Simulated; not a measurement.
# The 1T-NiS2 bilayer (AA) between two gates, part 3 of 3

Aim: screening and gap of the neutral 1T-NiS2 bilayer (AA) between oppositely charged gates.

Plane-wave DFT, PBE-D3(BJ), built-in PAW.

So far. Step 6 (Gated layer, displacement field 2.71 V/nm): There is no gap.

## (7) Gated layer, displacement field 3.62 V/nm

input.yaml reads:

```yaml
crystal:
  lattice:
    - [3.3407206175, 0.0, 0.0]
    - [-1.6703603087, 2.8931489217, 0.0]
    - [0.0, 0.0, 43.9372623673]
  atoms:
    - { symbol: S, position: [0.6666666667, 0.3333333333, 0.4221928951] }
    - { symbol: Ni, position: [0.0, 0.0, 0.4491609568] }
    - { symbol: S, position: [0.3333333333, 0.6666666667, 0.4752201468] }
    - { symbol: S, position: [0.6666666667, 0.3333333333, 0.5247798532] }
    - { symbol: Ni, position: [0.0, 0.0, 0.5508390432] }
    - { symbol: S, position: [0.3333333333, 0.6666666667, 0.5778071049] }
  periodic: [true, true, false]
  symmetry: { detect: true }
kpoints:
  mp_grid: { grid: [24, 24, 1] }
  band_path:
    path: [[0, 0, 0], [0.5, 0, 0], [0.33333333, 0.33333333, 0], [0, 0, 0]]
    npoints: 16
hamiltonian:
  xc: pbe
  dispersion: d3bj
scf:
  occupations: { method: fermi_dirac, width: 0.02585 }
  convergence: { dr2_threshold: 1.0e-10 }
output:
  forces: true
  eigenvalues: true
  dos: { projected: true, e_range: [-3, 3], de: 0.01 }
  write_potential: true
  write_density: true
  volumetric_format: npy
  elf: true
external_charges:
  - { charge: 0, barrier: 10, axis: 3, height: 28.887, sigma: 0.25 }
  - { charge: -0.01933, axis: 3, height: 30.387, sigma: 0.5 }
  - { charge: 0, barrier: 10, axis: 3, height: 15.05, sigma: 0.25 }
  - { charge: 0.01933, axis: 3, height: 13.55, sigma: 0.5 }
```

Command:

```bash
$ dft run input.yaml --threads 4 --pin off --max-ram 8192MiB --backend cpu --events-out ev --progress --plain --runs-dir out
```

Numbers of over 12 decimals in the logs are rounded to 6 here.

Output:

```text
[...]
Crystal: 6 atoms, lattice volume = 424.663 Å³
Basis set: ecut = 420 eV, 8391 PW (Γ), exchange–correlation on 48×48×600 points (8 copies of the dense FFT grid, shifted against one another)
Bands: 36, of which v1, the nominal top of the filled ones, is band 30 counted from 1 (29 counted from 0)
Symmetry: 6 space group operations
k-points: 61 of 576 (time reversal used)
[...]
--- Band table (eV; the first three rows and the last of 61) ---
  k-point 0: bands = [... 26 lower, -6.1988, -5.8539, -5.8539, -4.9042, -4.2322, -4.2322, -3.8424, -3.8424, ... 2 higher]
  k-point 1: bands = [... 26 lower, -6.2194, -5.9352, -5.8675, -4.8632, -4.3229, -4.2536, -3.9310, -3.8505, ... 2 higher]
  k-point 2: bands = [... 26 lower, -6.2817, -6.1423, -5.9127, -4.9187, -4.4390, -4.3092, -4.1703, -3.8716, ... 2 higher]
  k-point 60: bands = [... 26 lower, -7.4095, -7.4063, -7.1501, -7.1262, -5.4110, -5.3916, -4.2093, -4.1981, ... 2 higher]
[key lines of the parts left out:]
SCF converged after 13 iterations
Free energy (F): -15290.874281 eV
Fermi energy:    -5.426429 eV
```

Run time: 75 s. Hardware: 4 threads of Intel Xeon at 2.50GHz (Skylake/Cascade Lake), shared host; peak memory 1.2 GiB.

There is no gap.

## (8) Gated layer, displacement field -1.81 V/nm

input.yaml, as its differences from that of step 7:

```diff
@@ -35,4 +35,4 @@
   - { charge: 0, barrier: 10, axis: 3, height: 28.887, sigma: 0.25 }
-  - { charge: -0.01933, axis: 3, height: 30.387, sigma: 0.5 }
+  - { charge: 0.009665, axis: 3, height: 30.387, sigma: 0.5 }
   - { charge: 0, barrier: 10, axis: 3, height: 15.05, sigma: 0.25 }
-  - { charge: 0.01933, axis: 3, height: 13.55, sigma: 0.5 }
+  - { charge: -0.009665, axis: 3, height: 13.55, sigma: 0.5 }
```

Output:

```text
[...]
Crystal: 6 atoms, lattice volume = 424.663 Å³
Basis set: ecut = 420 eV, 8391 PW (Γ), exchange–correlation on 48×48×600 points (8 copies of the dense FFT grid, shifted against one another)
Bands: 36, of which v1, the nominal top of the filled ones, is band 30 counted from 1 (29 counted from 0)
Symmetry: 6 space group operations
k-points: 61 of 576 (time reversal used)
[...]
--- Band table (eV; the first three rows and the last of 61) ---
  k-point 0: bands = [... 26 lower, -6.1936, -5.8496, -5.8496, -4.8994, -4.2272, -4.2272, -3.8381, -3.8381, ... 2 higher]
  k-point 1: bands = [... 26 lower, -6.2143, -5.9310, -5.8632, -4.8584, -4.3178, -4.2485, -3.9268, -3.8463, ... 2 higher]
  k-point 2: bands = [... 26 lower, -6.2766, -6.1385, -5.9084, -4.9140, -4.4339, -4.3042, -4.1662, -3.8673, ... 2 higher]
  k-point 60: bands = [... 26 lower, -7.4036, -7.4020, -7.1399, -7.1280, -5.4013, -5.3916, -4.2020, -4.1964, ... 2 higher]
[key lines of the parts left out:]
SCF converged after 13 iterations
Free energy (F): -15290.893724 eV
Fermi energy:    -5.421530 eV
```

It took 81 s on 4 threads; peak memory 1.2 GiB.

There is no gap.

## (9) The series together

This step: plane-wave DFT, PBE-D3(BJ), built-in PAW; response to a displacement field between two gates.

The potential behind each gate is read from every run and counted from the uncharged case.

Numbers from this step:

```yaml
electrostatic_distance_between_the_gates: 7.976 Å
geometric_distance_between_the_gates: 16.84 Å
```

Electron's potential behind the upper gate less behind the lower, less the value without field. Table of step of the electron's potential energy between the gates by displacement field D/eps0:

```
displacement field D/eps0 (V/nm)  step of the electron's potential energy between the gates (eV)
                           -1.81                                                           -1.44
                            0.00                                                               0
                            0.90                                                           0.722
                            1.81                                                            1.44
                            2.71                                                            2.16
                            3.62                                                            2.89
```

By hand: 3.62 V/nm over the 16.84 Å between the sheets would give 6.09 V in vacuum; the run has 2.89 V, as over 7.98 Å.

## (10) The same run with other settings

This step: plane-wave DFT, PBE-D3(BJ), built-in PAW.

A run with a changed input: it repeats the earlier run at 0.905 V/nm with scf.occupations.method from fermi_dirac to methfessel_paxton, scf.occupations.width from 0.02585 to 0.005 and kpoints.mp_grid.grid from [24, 24, 1] to [19, 19, 1].

input.yaml, the sections that differ from step 8:

```yaml
kpoints:
  mp_grid: { grid: [19, 19, 1] }
  band_path:
    path: [[0, 0, 0], [0.5, 0, 0], [0.33333333, 0.33333333, 0], [0, 0, 0]]
    npoints: 16
scf:
  occupations: { method: methfessel_paxton, width: 0.005 }
  convergence: { dr2_threshold: 1.0e-10 }
output:
  forces: true
  eigenvalues: true
  write_potential: true
  write_density: true
  volumetric_format: npy
external_charges:
  - { charge: 0, barrier: 10, axis: 3, height: 28.887, sigma: 0.25 }
  - { charge: -0.004833, axis: 3, height: 30.387, sigma: 0.5 }
  - { charge: 0, barrier: 10, axis: 3, height: 15.05, sigma: 0.25 }
  - { charge: 0.004833, axis: 3, height: 13.55, sigma: 0.5 }
# crystal, hamiltonian: as in step 8
```

Output:

```text
[...]
Crystal: 6 atoms, lattice volume = 424.663 Å³
Basis set: ecut = 420 eV, 8391 PW (Γ), exchange–correlation on 48×48×600 points (8 copies of the dense FFT grid, shifted against one another)
Bands: 36, of which v1, the nominal top of the filled ones, is band 30 counted from 1 (29 counted from 0)
Symmetry: 6 space group operations
k-points: 40 of 361 (time reversal used)
[...]
SCF iter   1: F=—  HF=-15291.862976 eV  |F-HF|=—  |Δ(HF+E_count)|=         —  Δρ=4.08e-2  dr2=7.57e0  ethr=3.10e-3  ⟨swp⟩=18.4  Hψ=12380  notcnv=0
[...]
SCF iter  16: F=-15290.897524 eV  HF=-15290.897524 eV  |F-HF|=1.22e-9  |Δ(HF+E_count)|=   2.24e-9  S|Δr|=    0.00e0  Δρ=4.96e-8  dr2=1.98e-11  ethr=1.00e-12  ⟨swp⟩=25.1  Hψ=12996  notcnv=0
SCF 1 converged in 16 iterations: F = -15290.897524 eV  dr2 = 1.98e-11
[...]
SCF converged after 16 iterations
Stability not checked: this state was not tested for a lower state beside it, because cold or Methfessel-Paxton smearing, or corrected tetrahedra, fill the levels in a way that the test cannot read (fill_not_monotonic; see scf.lower_state_search)
Free energy (F): -15290.897524 eV
[...]
Internal energy: -15290.897512 eV  (E = F + TS)
E sigma→0 (E₀):  -15290.897521 eV
Entropy (-TS):   -0.000012 eV (-0.002 meV/atom)
Fermi energy:    -5.392686 eV
[...]
--- Forces (eV/Å), atoms and charges each counted from 1 ---
  atom   1  S     -0.00000000     0.00000000    -0.00407221
  atom   2  Ni     0.00000000    -0.00000000     0.00949538
  atom   3  S      0.00000000    -0.00000000     0.00305693
  atom   4  S      0.00000000    -0.00000000     0.00342172
  atom   5  Ni     0.00000000     0.00000000    -0.01005182
  atom   6  S      0.00000000     0.00000000    -0.00128719
  external charge   1     0.00000000     0.00000000     0.00472576
  external charge   2     0.00000000     0.00000000    -0.00021876
  external charge   3     0.00000000     0.00000000    -0.00528903
  external charge   4     0.00000000     0.00000000     0.00021853
  max |Σ_I F_I| component, the external charges' with the atoms': 6.79e-7 eV/Å
--- Band table (eV; the first three rows and the last of 40) ---
  k-point 0: bands = [... 26 lower, -6.1947, -5.8508, -5.8508, -4.9005, -4.2276, -4.2276, -3.8388, -3.8388, ... 2 higher]
  k-point 1: bands = [... 26 lower, -6.2277, -5.9783, -5.8728, -4.8495, -4.3604, -4.2610, -3.9781, -3.8515, ... 2 higher]
  k-point 2: bands = [... 26 lower, -6.3271, -6.2550, -5.9490, -5.0738, -4.4252, -4.3414, -4.3264, -3.8812, ... 2 higher]
  k-point 39: bands = [... 26 lower, -7.4272, -7.3945, -7.1953, -7.0538, -5.4514, -5.3076, -4.2773, -4.1318, ... 2 higher]
```

Run time: 65 s. Hardware: 4 threads; peak memory 0.98 GiB; 4 min of CPU time.

```
                                                                                quantity  this run  earlier run  difference
potential beyond the upper barrier and gate, less the barrier, from the Fermi level (eV)     5.754        5.781      -0.028
```

It moves by -0.0276 eV.

The change shows in the results, which are not taken further.

## (11) The same run with other settings

An input spoilt on purpose, to show how the run answers: it repeats the earlier run at 0.905 V/nm with crystal.atoms[0].spin to 2.0, and scf.max_iter set to 60.

input.yaml, as its differences from that of step 10:

```diff
@@ -6,3 +6,3 @@
   atoms:
-    - { symbol: S, position: [0.6666666667, 0.3333333333, 0.4221928951] }
+    - { symbol: S, position: [0.6666666667, 0.3333333333, 0.4221928951], spin: 2.0 }
     - { symbol: Ni, position: [0.0, 0.0, 0.4491609568] }
@@ -15,3 +15,3 @@
 kpoints:
-  mp_grid: { grid: [19, 19, 1] }
+  mp_grid: { grid: [24, 24, 1] }
   band_path:
@@ -23,4 +23,5 @@
 scf:
-  occupations: { method: methfessel_paxton, width: 0.005 }
+  occupations: { method: fermi_dirac, width: 0.02585 }
   convergence: { dr2_threshold: 1.0e-10 }
+  max_iter: 60
 output:
```

Output:

```text
Error: inconsistent input (magnetization.spin_polarized): false but per-atom `spin:`, `per_species`, `initial_magnetization`, `magnetic_field`, or `spin_locking` is set
```

Wall time 0.06 s (4 threads); peak memory 0.041 GiB.

The program refused the input before any cycle.

The program's message: “Error: inconsistent input (magnetization.spin_polarized): false but per-atom `spin:`, `per_species`, `initial_magnetization`, `magnetic_field`, or `spin_locking` is set”

The fault put into the input: a moment without spin polarisation.

## (12) Summary of results

```json
{
  "gap with uncharged gates": "none",
  "electrostatic distance between the gates": "7.98 Å",
  "geometric distance between the gates": "16.8 Å",
  "gap at 3.62 V/nm": "none"
}
```

**Reading.** The stack has no gap, with or without a field of 3.6 V/nm. The layers screen the field: the voltage is that of a vacuum gap 8.9 Å narrower than the real distance. The gates are charged sheets behind model barriers, not atoms. Gaps are the smaller of those on the path and on the mesh; band edges between these points would make them smaller still. The main runs have no spin polarisation; a magnetic state could lie lower and would change these results. After relaxation neighbouring layers come as close as 2.2 Å along the normal, so they are bonded in part and no longer a van der Waals stack.

[Logs are printed without paths, hosts, clocks, repeated set-up lines and the standing remarks that a program may print on its own settings, such as how far it seeks lower states.]

[Hosts, paths, dates, database ids (printed as entryN), source tags and the programs' standing remarks are cut or masked in the printed files.]

[Maps of the electrostatic potential energy from the program leave out the sawtooth potential of an applied field or a dipole correction, so their vacuum need not be flat; planar profiles and work functions include it.]
